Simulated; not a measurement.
# 1T-BiTeI monolayer in a perpendicular field, part 2 of 2

What dipole does a perpendicular field induce in the 1T-BiTeI monolayer, and does the gap follow? A positive field points along +c.

Plane-wave DFT, PBE-D3(BJ), built-in PAW (set soft_1); PAW set soft_1.

So far. Step 2 (Relaxation): The lattice constant a goes from 4.377 to 4.340 Å.

### Step 3. Single point, field 0

A sawtooth potential applies the field, turning back in the middle of the vacuum. With the dipole correction the typed value is the field outside the slab. The induced dipole is small, so the SCF threshold is tight.

The cell differs from the one that the last finished run ended in (c 37.426 → 21.818 Å).

File input.yaml:

```yaml
crystal:
  lattice:
    - [4.3395851972, 0.0, 0.0]
    - [-2.1697925986, 3.7581910226, 0.0]
    - [0.0, 0.0, 21.8181411247]
  atoms:
    - { symbol: I, position: [0.6666666667, 0.3333333333, 0.4125007694] }
    - { symbol: Bi, position: [0.0, 0.0, 0.5080637641] }
    - { symbol: Te, position: [0.3333333333, 0.6666666667, 0.5874992306] }
kpoints:
  mp_grid: { grid: [12, 12, 1] }
  band_path:
    path: [[0, 0, 0], [0.5, 0, 0], [0.33333333, 0.33333333, 0], [0, 0, 0]]
    npoints: 16
hamiltonian:
  xc: pbe
  dispersion: d3bj
  pseudopotentials: { kind: paw, paw: { folder: soft_1 } }
scf:
  occupations: { method: fermi_dirac, width: 0.02585 }
  convergence: { dr2_threshold: 1.0e-10 }
efield:
  axis: 3
  dipole_correction: true
  ramp_position: 0.97
  ramp_width: 0.06
  amplitude: 0
output:
  dos: { projected: true, e_range: [-6, 5] }
  write_potential: true
  write_density: true
  volumetric_format: npy
  elf: true
```

Started as:

```bash
$ dft run input.yaml --threads 2 --pin off --max-ram 3072MiB --backend cpu --events-out ev --progress --plain --runs-dir out
```

Numbers of over 12 decimals in the logs are rounded to 6 here.

Log:

```text
[...]
Crystal: 3 atoms, lattice volume = 355.832 Å³
Basis set: ecut = 420 eV, 6991 PW (Γ)
Bands: 29, of which v1, the nominal top of the filled ones, is band 24 counted from 1 (23 counted from 0)
Symmetry: 6 space group operations
[...]
k-points: 19 of 144 (time reversal used)
[...]
SCF iter   1: F=—  HF=-26894.444917 eV  |F-HF|=—  |Δ(HF+E_count)|=         —  Δρ=1.04e-2  dr2=1.05e0  ethr=2.28e-3  p=-0.000 e·Å  D=-6.75e-8 V/Å  ΔV_dip=0.00 eV  dr2_dipole=4.33e-4  V_vac-E_F(+/−)=4.89/4.89 eV  ⟨swp⟩=1.1  Hψ=3957  notcnv=0
efield: sawtooth ramp at fractional position 0.9700 (set: `efield.ramp_position`, or a place that a band, a saddle search or an elastic batch's reference lends), width 0.0600; the density the first Hamiltonian is built on has a dipole p = -0.000 e·Å; the dipole correction subtracts the counter field D = -6.75e-8 V/Å, which shifts the + side's vacuum level by +0.00 eV against the − side's; the planar-averaged density in the ramp window peaks in size at 1.1e-6 e/Å³
[...]
SCF iter   2: F=—  HF=-26894.250771 eV  |F-HF|=—  |Δ(HF+E_count)|=   1.94e-1  Δρ=4.49e-3  dr2=2.09e-1  ethr=2.18e-3  p=0.012 e·Å  D=5.96e-3 V/Å  ΔV_dip=-0.13 eV  dr2_dipole=1.64e-2  V_vac-E_F(+/−)=5.17/5.30 eV  ⟨swp⟩=3.9  Hψ=909  notcnv=0  defer=1
[...]
SCF iter  12: F=-26894.226634 eV  HF=-26894.226634 eV  |F-HF|=4.37e-11  |Δ(HF+E_count)|=  1.96e-10  Δρ=5.20e-8  dr2=1.35e-11  ethr=1.00e-12  p=0.033 e·Å  D=1.70e-2 V/Å  ΔV_dip=-0.37 eV  dr2_dipole=1.91e-12  V_vac-E_F(+/−)=4.70/5.07 eV  ⟨swp⟩=12.3  Hψ=2126  notcnv=0
SCF 1 converged in 12 iterations: F = -26894.226634 eV  dr2 = 1.35e-11
[...]
NSCF: frozen V_eff on 49 k-points
efield: sawtooth ramp at fractional position 0.9700 (kept from the solve that this one continues, or follows in the run), width 0.0600; the density the first Hamiltonian is built on has a dipole p = 0.033 e·Å; the dipole correction subtracts the counter field D = 1.70e-2 V/Å, which shifts the + side's vacuum level by -0.37 eV against the − side's; the planar-averaged density in the ramp window peaks in size at 9.9e-7 e/Å³
WARN: The output density's exchange-correlation potential varies sharply where the density is thin. Do not read a vacuum level from v_tot or v_xc, or from such a field of the output density. On a cell that repeats whose density bears no net charge and no dipole along the vacuum's axis use v_es (v_loc + v_h of the components); under efield.dipole_correction with no amplitude use v_es + v_field, which holds any externa [...]
SCF converged after 12 iterations
Free energy (F): -26894.226634 eV
[...]
Internal energy: -26894.226634 eV  (E = F + TS)
E sigma→0 (E₀):  -26894.226634 eV
Fermi energy:    -0.868621 eV
Dipole field:    D = 0.016958 V/Å  (p = 0.033347 e·Å, saw-weighted, corrected)
Work function:   Φ+ = 4.7045 eV   Φ− = 5.0745 eV
Levels:          The Fermi level and band energies are counted from a zero that moves with the ramp; work functions are not
[...]
--- Band table (eV; the first three rows and the last of 19) ---
  k-point 0: bands = [... 20 lower, -2.7255, -2.1771, -2.0812, -2.0812, -0.0796, 0.5771, 0.5771, 3.3022, ... 1 higher]
  k-point 1: bands = [... 20 lower, -2.8549, -2.4557, -2.0890, -1.8290, 0.1842, 0.6147, 0.6876, 3.4094, ... 1 higher]
  k-point 2: bands = [... 20 lower, -3.1433, -2.8382, -2.1427, -1.7552, 0.3081, 0.9426, 1.1369, 3.6068, ... 1 higher]
  k-point 18: bands = [... 20 lower, -4.7539, -2.9740, -2.8397, -2.3057, 1.0985, 1.5827, 1.9659, 5.1105, ... 1 higher]
```

It took 25 s on 2 threads of Arm Neoverse V1, shared host; peak memory 0.67 GiB.

Numbers from this step:

| Quantity | Value |
| --- | --- |
| gap on the k-mesh | 1.630 eV |
| dipole along the normal | 0.03335 e·Å |
| gap along the path | 1.630 eV |
| smallest direct gap along the path | 1.996 eV |
| step between the vacuum levels | -0.3700 eV |
| ionisation energy, upper face | 5.546 eV |
| electron affinity, upper face | 3.915 eV |
| ionisation energy, lower face | 5.916 eV |
| gap, the smaller of path and mesh | 1.630 eV |

Running mean over a fixed 2.8 Å (it still follows the layers) of the planar mean; the ramp of the sawtooth is left out. The electron's electrostatic potential energy less the Fermi level by z:

| z (Å) | electron's electrostatic potential energy less the Fermi level (eV) |
| --- | --- |
| 3 | 5.07 |
| 4 | 5.07 |
| 5 | 5.07 |
| 6 | 5.03 |
| 7 | 4.10 |
| 8 | 0.880 |
| 9 | -1.68 |
| 10 | -4.57 |
| 11 | -5.03 |
| 12 | -5.38 |
| 13 | -1.96 |
| 14 | 1.37 |
| 15 | 4.08 |
| 16 | 4.67 |
| 17 | 4.70 |
| 18 | 4.70 |

The density of states has structure finer than the step of the table below, so its rows give means over 0.25 eV, whole bins alone (the curve runs from -6 to 2.77 eV). Peaks (eV: height): -4.350: 7.95, -2.170: 11.1, -1.670: 9.03, -1.370: 9.50, 1.940: 7.45, 2.220: 9.31, 2.440: 20.0.

Density of states against energy, zero at the Fermi level of the run, which the smearing sets inside the gap; means over each step:

| energy (eV) | density of states (states/eV a cell) |
| --- | --- |
| -5.00 | 0 |
| -4.75 | 0.207 |
| -4.50 | 2.30 |
| -4.25 | 2.48 |
| -4.00 | 2.04 |
| -3.75 | 2.40 |
| -3.50 | 3.53 |
| -3.25 | 3.36 |
| -3.00 | 2.92 |
| -2.75 | 2.01 |
| -2.50 | 1.47 |
| -2.25 | 4.69 |
| -2.00 | 4.12 |
| -1.75 | 4.86 |
| -1.50 | 4.84 |
| -1.25 | 3.85 |
| -1.00 | 2.20 |
| -0.75 | 0.220 |
| -0.50 | 0 |
| -0.25 | 0 |
| 0.00 | 0 |
| 0.25 | 0 |
| 0.50 | 0 |
| 0.75 | 0.0187 |
| 1.00 | 0.306 |
| 1.25 | 1.09 |
| 1.50 | 3.33 |
| 1.75 | 3.74 |
| 2.00 | 3.20 |
| 2.25 | 5.37 |
| 2.50 | 6.56 |

Projected DOS per atom over height of the atomic layer and energy from the Fermi level. Layers: I Bi Te from below.

Ten even steps from '0' (0.00 states/eV) to '9' (2.57 states/eV), each cell a mean:
```
164
296
183
152
000
000
000
000
000
204
718
908
816
311
432
543
332
232
121
000
000
000
```
Columns: height of the atomic layer (Å) from 9 to 12.8 (not evenly spaced); rows upwards: energy from the Fermi level (eV) from -5.96 to 2.77.

Electronic bands along the path, in eV, zero at the Fermi level of the run, which the smearing sets inside the gap:

| point | band 21 | band 22 | band 23 | band 24 | band 25 | band 26 | band 27 | band 28 |
| --- | --- | --- | --- | --- | --- | --- | --- | --- |
| Γ | -1.86 | -1.31 | -1.21 | -1.21 | 0.79 | 1.45 | 1.45 | 4.17 |
| halfway | -2.59 | -2.03 | -1.37 | -1.19 | 1.35 | 2.07 | 2.40 | 4.49 |
| M | -3.07 | -2.26 | -1.66 | -1.58 | 1.48 | 2.33 | 2.36 | 4.00 |
| halfway | -3.41 | -2.10 | -1.98 | -1.38 | 1.99 | 2.23 | 2.51 | 4.59 |
| K | -3.89 | -2.11 | -1.97 | -1.44 | 1.97 | 2.45 | 2.83 | 5.98 |
| halfway | -2.66 | -2.01 | -1.74 | -0.98 | 1.62 | 2.11 | 2.41 | 4.71 |
| Γ | -1.86 | -1.31 | -1.21 | -1.21 | 0.79 | 1.45 | 1.45 | 4.17 |

Electrostatic potential energy in the ca plane at fractional y = 0.000, with atoms of Bi within 0.2 Å of it. With pseudopotentials it is smooth inside the atoms' cores, unlike the true potential.

Ten even steps from '0' (-37 eV) to '9' (4 eV), each cell a mean:
```
99999999999999999999985000005899999999999999
99999999999999999999987300037899999999999999
99999999999999999999998765678999999999999999
99999999999999999999999988888889999999999999
99999999999999999988899999998888999999999999
99999999999999999988889999998888999999999999
99999999999999999998899999998888999999999999
99999999999999999999999877788999999999999999
99999999999999999999998631368999999999999999
99999999999999999999986100016899999999999999
99999999999999999999985000005899999999999999
```
Columns run along c (16.0 Å, from fractional 0.09 to 0.83 of the cell; values clipped at the 3rd and 97th percentile), rows up along a (4.3 Å). Atoms in or near the plane, at fractional coordinates: Bi at (0.51, 0.00).

Valence density in the ca plane at fractional y = 0.000, with atoms of Bi within 0.2 Å of it. It is the smooth field of the valence electrons, not physical close to the nuclei.

Ten steps, logarithmic in the rise over the least value, from '0' (0.0 e/Å³) to '9' (7.8 e/Å³), each cell a mean:
```
00000000000000012479986311000000000000000000
00000000000000112357764211000000000000000000
00000000000011111234433221100000000000000000
00000000000112222112222222210000000000000000
00000000000122332111112233211000000000000000
00000000000123332211112233211000000000000000
00000000000112322111122222210000000000000000
00000000000011222222322222110000000000000000
00000000000001111245653221100000000000000000
00000000000000012468875311000000000000000000
00000000000000012479996310000000000000000000
```
Columns run along c (16.0 Å, from fractional 0.18 to 0.91 of the cell), rows up along a (4.3 Å). Atoms in or near the plane, at fractional coordinates: Bi at (0.51, 0.00).

ELF in the ca plane at fractional y = 0.000, with atoms of Bi within 0.2 Å of it. It is the smooth field of the valence electrons, not physical close to the nuclei.

Ten even steps from '0' (0.00) to '9' (0.77), each cell a mean:
```
00000000000000013542135421000000000000000000
00000000000011112455454322110000000000000000
00000000001345543345544455542100000000000000
00000000014689986322335678875310000000000000
00000000135899998521136788887521000000000000
00000000135899998521136788987531000000000000
00000000125799997411235788886420000000000000
00000000012467764234444567654210000000000000
00000000000123322355554433321000000000000000
00000000000000013553245321100000000000000000
00000000000000013541224420000000000000000000
```
Columns run along c (16.0 Å, from fractional 0.18 to 0.91 of the cell), rows up along a (4.3 Å). Atoms in or near the plane, at fractional coordinates: Bi at (0.51, 0.00).

The gap is 1.63 eV, with the valence edge 5.55 eV and the conduction edge 3.92 eV under the upper vacuum level. Spin-orbit coupling, left out in this run, matters for the bands of elements this heavy.

### Step 4. Single point, field 0.1 V/Å

Changes to input.yaml since step 3:

```diff
@@ -24,7 +24,6 @@
   dipole_correction: true
-  ramp_position: 0.97
-  ramp_width: 0.06
-  amplitude: 0
+  ramp_position: 0.9578
+  ramp_width: 0.0839
+  amplitude: 0.1
 output:
-  dos: { projected: true, e_range: [-6, 5] }
   write_potential: true
@@ -32,2 +31 @@
   volumetric_format: npy
-  elf: true
```

Log:

```text
[...]
Crystal: 3 atoms, lattice volume = 355.832 Å³
Basis set: ecut = 420 eV, 6991 PW (Γ)
Bands: 29, of which v1, the nominal top of the filled ones, is band 24 counted from 1 (23 counted from 0)
Symmetry: 6 space group operations
[...]
k-points: 19 of 144 (time reversal used)
[...]
k-point 0: bands = [... 20 lower, -2.7253, -2.1589, -2.0753, -2.0753, -0.0762, 0.5847, 0.5847, 3.3643, ... 1 higher]
  k-point 1: bands = [... 20 lower, -2.8536, -2.4498, -2.0842, -1.8184, 0.1902, 0.6210, 0.6953, 3.4883, ... 1 higher]
  k-point 2: bands = [... 20 lower, -3.1406, -2.8314, -2.1394, -1.7471, 0.3158, 0.9505, 1.1441, 3.6923, ... 1 higher]
  k-point 18: bands = [... 20 lower, -4.7504, -2.9764, -2.8325, -2.3022, 1.1069, 1.5934, 1.9746, 5.1421, ... 1 higher]
[key lines of the parts left out:]
SCF converged after 12 iterations
Free energy (F): -26894.232720 eV
Fermi energy:    -0.862722 eV
Dipole field:    D = 0.044934 V/Å  (p = 0.088360 e·Å, saw-weighted, corrected)
```

Wall time 24 s (2 threads); peak memory 0.6 GiB.

The dipole is 0.0884 e·Å, 0.0550 e·Å from its value without field, and the gap 1.625 eV.

### Step 5. Single point, field -0.1 V/Å

Changes to input.yaml since step 4:

```diff
@@ -26,3 +26,3 @@
   ramp_width: 0.0839
-  amplitude: 0.1
+  amplitude: -0.1
 output:
```

Log:

```text
[...]
Crystal: 3 atoms, lattice volume = 355.832 Å³
Basis set: ecut = 420 eV, 6991 PW (Γ)
Bands: 29, of which v1, the nominal top of the filled ones, is band 24 counted from 1 (23 counted from 0)
Symmetry: 6 space group operations
[...]
k-points: 19 of 144 (time reversal used)
[...]
k-point 0: bands = [... 20 lower, -2.7271, -2.1966, -2.0881, -2.0881, -0.0842, 0.5683, 0.5683, 3.0796, ... 1 higher]
  k-point 1: bands = [... 20 lower, -2.8575, -2.4627, -2.0949, -1.8407, 0.1768, 0.6070, 0.6787, 3.1715, ... 1 higher]
  k-point 2: bands = [... 20 lower, -3.1473, -2.8461, -2.1471, -1.7643, 0.2989, 0.9336, 1.1282, 3.3831, ... 1 higher]
  k-point 18: bands = [... 20 lower, -4.7588, -2.9728, -2.8481, -2.3104, 1.0887, 1.5706, 1.9558, 5.0703, ... 1 higher]
[key lines of the parts left out:]
SCF converged after 12 iterations
Free energy (F): -26894.226052 eV
Fermi energy:    -0.875747 eV
Dipole field:    D = -0.011039 V/Å  (p = -0.021708 e·Å, saw-weighted, corrected)
```

Run time: 24 s. Hardware: 2 threads; peak memory 0.6 GiB.

The dipole is -0.0217 e·Å, -0.0551 e·Å from its value without field, and the gap 1.635 eV.

### Step 6. Response, atoms held

This step: plane-wave DFT, PBE-D3(BJ), built-in PAW (set soft_1); response to a field along the normal, atoms held; PAW set soft_1.

The dipoles give the slope, and the difference of two potentials shows where the field is screened.

This step gave:

- equivalent conductor thickness p/(ε₀AE): 6.106 Å
- distance between the outer atoms: 3.818 Å

Table of dipole of the cell by applied field:

| applied field (V/Å) | dipole of the cell (e·Å) |
| --- | --- |
| -0.1000 | -0.0217 |
| 0.0000 | 0.0333 |
| 0.1000 | 0.0884 |

Local field over the applied field, running mean. From the potentials at -0.1 and 0.1 V/Å; running mean over 2.5 Å. Table of local field over applied field by z:

| z (Å) | local field over applied field |
| --- | --- |
| 4.07 | 1.000 |
| 4.51 | 0.999 |
| 4.80 | 0.997 |
| 5.24 | 0.993 |
| 5.53 | 0.986 |
| 5.96 | 0.965 |
| 6.25 | 0.938 |
| 6.69 | 0.867 |
| 6.98 | 0.794 |
| 7.42 | 0.659 |
| 7.71 | 0.559 |
| 8.15 | 0.405 |
| 8.44 | 0.308 |
| 8.87 | 0.185 |
| 9.31 | 0.105 |
| 9.60 | 0.0780 |
| 10.04 | 0.0573 |
| 10.33 | 0.0482 |
| 10.76 | 0.0365 |
| 11.05 | 0.0311 |
| 11.49 | 0.0258 |
| 11.78 | 0.0255 |
| 12.22 | 0.0389 |
| 12.51 | 0.0650 |
| 12.95 | 0.146 |
| 13.38 | 0.272 |
| 13.67 | 0.370 |
| 14.11 | 0.524 |
| 14.40 | 0.625 |
| 14.84 | 0.764 |
| 15.13 | 0.841 |
| 15.56 | 0.921 |
| 15.85 | 0.953 |
| 16.29 | 0.980 |
| 16.58 | 0.989 |
| 17.02 | 0.995 |
| 17.31 | 0.998 |
| 17.75 | 0.999 |

Electrons, planar mean, per unit field. Induced electron density against z:

| z (Å) | induced electron density (e/Å³ per V/Å) |
| --- | --- |
| 4.5 | 5.3e-6 |
| 5.0 | 1.8e-5 |
| 5.5 | 5.8e-5 |
| 6.0 | 1.8e-4 |
| 6.5 | 5.0e-4 |
| 7.0 | 0.00126 |
| 7.5 | 0.00265 |
| 8.0 | 0.00336 |
| 8.5 | 0.00173 |
| 9.0 | 8.1e-4 |
| 9.5 | 1.9e-4 |
| 10.0 | -3.5e-4 |
| 10.5 | -2.0e-4 |
| 11.0 | 4.9e-4 |
| 11.5 | 6.6e-4 |
| 12.0 | -2.1e-4 |
| 12.5 | -4.3e-4 |
| 13.0 | -0.00123 |
| 13.5 | -0.00206 |
| 14.0 | -0.00326 |
| 14.5 | -0.00229 |
| 15.0 | -0.00110 |
| 15.5 | -4.5e-4 |
| 16.0 | -1.7e-4 |
| 16.5 | -6.2e-5 |
| 17.0 | -2.1e-5 |
| 17.5 | -6.9e-6 |

The smaller of the gaps on the path and on the k-mesh, counted as 0 under 0.03 eV. Gap against applied field:

| applied field (V/Å) | gap (eV) |
| --- | --- |
| -0.1000 | 1.64 |
| 0.0000 | 1.63 |
| 0.1000 | 1.62 |

By hand: between -0.1 and 0.1 V/Å the dipole changes by 0.1101 e·Å, a slope of 0.5503 e·Å²/V. A perfect conductor of thickness t has p = ε₀AEt, so t = 180.95 × 0.5503 / 16.309 = 6.11 Å (e/ε₀ = 180.95 V·Å, A in Å²).

The induced dipole is that of a conductor 6.11 Å thick.

### Step 7. Summary of results

| Item | Value |
| --- | --- |
| gap without field | 1.63 eV |
| ionisation energy, upper face | 5.55 eV |
| electron affinity, upper face | 3.92 eV |
| step between the vacuum levels | -0.370 eV |
| equivalent conductor thickness, atoms held | 6.11 Å |

The induced dipole equals that of a perfect conductor 6.11 Å thick, while the outer atoms lie 3.82 Å apart; an out-of-plane ε follows only once a thickness t is chosen, by 1 − 1/ε = 6.11 Å / t. The two faces differ: the vacuum level above lies 0.37 eV lower than the one below. The gap stays within 0.01 eV of 1.63 eV over the fields run, up to 0.1 V/Å in size. Semilocal functionals give gaps that are too small, and excitons are not included. Spin-orbit coupling is left out, which matters for the bands of elements this heavy.

[Logs are printed without paths, hosts, clocks, repeated set-up lines and the standing remarks that a program may print on its own settings, such as how far it seeks lower states.]

[Hosts, paths, dates, database ids (printed as entryN), source tags and the programs' standing remarks are cut or masked in the printed files.]

[Maps of the electrostatic potential energy from the program leave out the sawtooth potential of an applied field or a dipole correction, so their vacuum need not be flat; planar profiles and work functions include it.]
